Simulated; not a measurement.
Records of electronic-structure calculations.

## SiC (F-43m):C_Si-V_C (0), core-level shifts

The cell holds 63 atoms: 31 Si and 32 C. Cell: a = 8.658 Å, b = 8.658 Å, c = 8.658 Å, α = 90.0°, β = 90.0°, γ = 90.0°. It derives from SiC (space group F-43m). Nearest the centre at fractional (0.438, 0.438, 0.438): C56 at 1.53 Å, C52 at 2.19 Å, C30 at 2.19 Å, C45 at 2.20 Å, Si18 at 2.42 Å, Si33 at 2.42 Å, Si11 at 2.42 Å, Si49 at 3.13 Å.

* method: plane-wave PAW DFT, LDA; core-level binding energies by total-energy differences with a full core hole, atom by atom
* program: unnamed code
* settings: cutoff 420 eV, 1×1×1 k-mesh, smearing width 0.01 eV, host energy dense -426.1 eV/atom, host miss at planned k 0.0656834 eV/atom, planned k 1x1x1 Gamma-centred, labelled Si_a: 0, C_b: 62, C_c: 55, C_d: 51, Si_e: 17, Si_f: 48, C_g: 21, PAW set soft 2, cell from the host's, relaxed in a run of its own
* cost: 1 run, 75 s in all on 4 threads of Arm Neoverse V1, shared host (the runs of this entry)
* notes: One k-point samples the zone, so gaps and level spacings can miss the band edges. What this leaves open: sampling at the zone centre alone can move energies of charged and open-shell states by tenths of an eV or more in cells of this size; the images are only 8.7 Å apart; LDA makes the gap too small and tends to spread out bound carriers.
* shift of C 1s on C56, 1.5 Å from the centre: +1.87 eV
* shift of C 1s on C52, 2.2 Å from the centre: +0.89 eV
* shift of C 1s on C22, 3.2 Å from the centre: +0.31 eV
* shift of Si 2p on Si18, 2.4 Å from the centre: +0.17 eV

The largest shift is +1.87 eV, on C56: a higher binding energy, as for an atom that has lost valence charge or screens less. Total-energy differences hold the final-state screening. The far atom is only some ångströms off, so it stands for the bulk roughly; holes see their images.

[Hosts, paths, dates, database ids (printed as entryN), source tags and the programs' standing remarks are cut or masked in the printed files.]
